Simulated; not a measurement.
## Bi2Te2S quintuple layer monolayer in a perpendicular field

Aim: how the Bi2Te2S quintuple layer monolayer screens a field along its normal, and what the field does to its bands. A positive field points along +c.

Calculated with an electronic-structure code; plane-wave DFT, PBE-D3(BJ), built-in PAW (set soft_1); PAW set soft_1.

## Step 1: Set-up

The cell holds 5 atoms: 2 Te, 2 Bi and 1 S. Its edges and angles: a = 4.250 Å, b = 4.250 Å, c = 45.400 Å, α = 90.0°, β = 90.0°, γ = 120.0°. Vacuum lies along c.

## Step 2: Relaxation

The starting cell is a guess, so the in-plane lattice and the atoms are relaxed first, with the slab cut off from its images along the normal.

The input, input.yaml:

```yaml
crystal:
  lattice:
    - [4.25, 0.0, 0.0]
    - [-2.125, 3.6806079661, 0.0]
    - [0.0, 0.0, 45.4000000022]
  atoms:
    - { symbol: Te, position: [0.3333333333, 0.6666666667, 0.4207048458] }
    - { symbol: Bi, position: [0.6666666667, 0.3333333333, 0.4570484581] }
    - { symbol: S, position: [0.0, 0.0, 0.5] }
    - { symbol: Bi, position: [0.3333333333, 0.6666666667, 0.5429515419] }
    - { symbol: Te, position: [0.6666666667, 0.3333333333, 0.5792951542] }
  periodic: [true, true, false]
kpoints:
  mp_grid: { grid: [12, 12, 1] }
hamiltonian:
  xc: pbe
  dispersion: d3bj
  pseudopotentials: { kind: paw, paw: { folder: soft_1 } }
scf:
  occupations: { method: fermi_dirac, width: 0.05 }
  convergence: { dr2_threshold: 1.0e-09 }
relax:
  f_tol: 0.004
  max_steps: 90
  cell: {}
output:
  write_potential: true
  write_density: true
  volumetric_format: npy
```

The run is started by

```console
$ dft run input.yaml --threads 2 --pin off --max-ram 3072MiB --backend cpu --events-out ev --progress --plain --runs-dir out
```

The runs that follow: single point, field 0; single point, field 0.1 V/Å; single point, field -0.1 V/Å; response, atoms held. Settings of the main run: cutoff 420 eV, 12×12×1 k-mesh, smearing width 0.02585 eV, 1 layers, stack Bi2Te2S quintuple layer monolayer, PAW set soft 1.

Before running: what should come out for the equivalent conductor thickness, atoms held?

The induced dipole equals that of a perfect conductor 9.42 Å thick, while the outer atoms lie 7.06 Å apart; an out-of-plane ε follows only once a thickness t is chosen, by 1 − 1/ε = 9.42 Å / t. The gap stays within 0.01 eV of 0.99 eV over the fields run, up to 0.1 V/Å in size. Semilocal functionals give gaps that are too small, and excitons are not included.

```
gap without field                          : 0.986 eV
ionisation energy, upper face              : 5.39 eV
electron affinity, upper face              : 4.41 eV
equivalent conductor thickness, atoms held : 9.42 Å
```

Spin-orbit coupling is left out, which matters for the bands of elements this heavy.

Measured cost of this study's runs, whether or not they are used above (PBE-D3(BJ), Bi2Te2S, 5 atoms, k-mesh 12×12×1, cutoff 420 eV), all on 2 threads of Arm Neoverse V1, shared host:

| run | runs | wall time |
| --- | --- | --- |
| cell relaxation | 1 | 2.2 min |
| SCF, bands and DOS | 1 | 40 s |
| SCF and bands | 2 | 40 to 41 s each |

[Logs are printed without paths, hosts, clocks, repeated set-up lines and the standing remarks that a program may print on its own settings, such as how far it seeks lower states.]

[Hosts, paths, dates, database ids (printed as entryN), source tags and the programs' standing remarks are cut or masked in the printed files.]

[Maps of the electrostatic potential energy from the program leave out the sawtooth potential of an applied field or a dipole correction, so their vacuum need not be flat; planar profiles and work functions include it.]
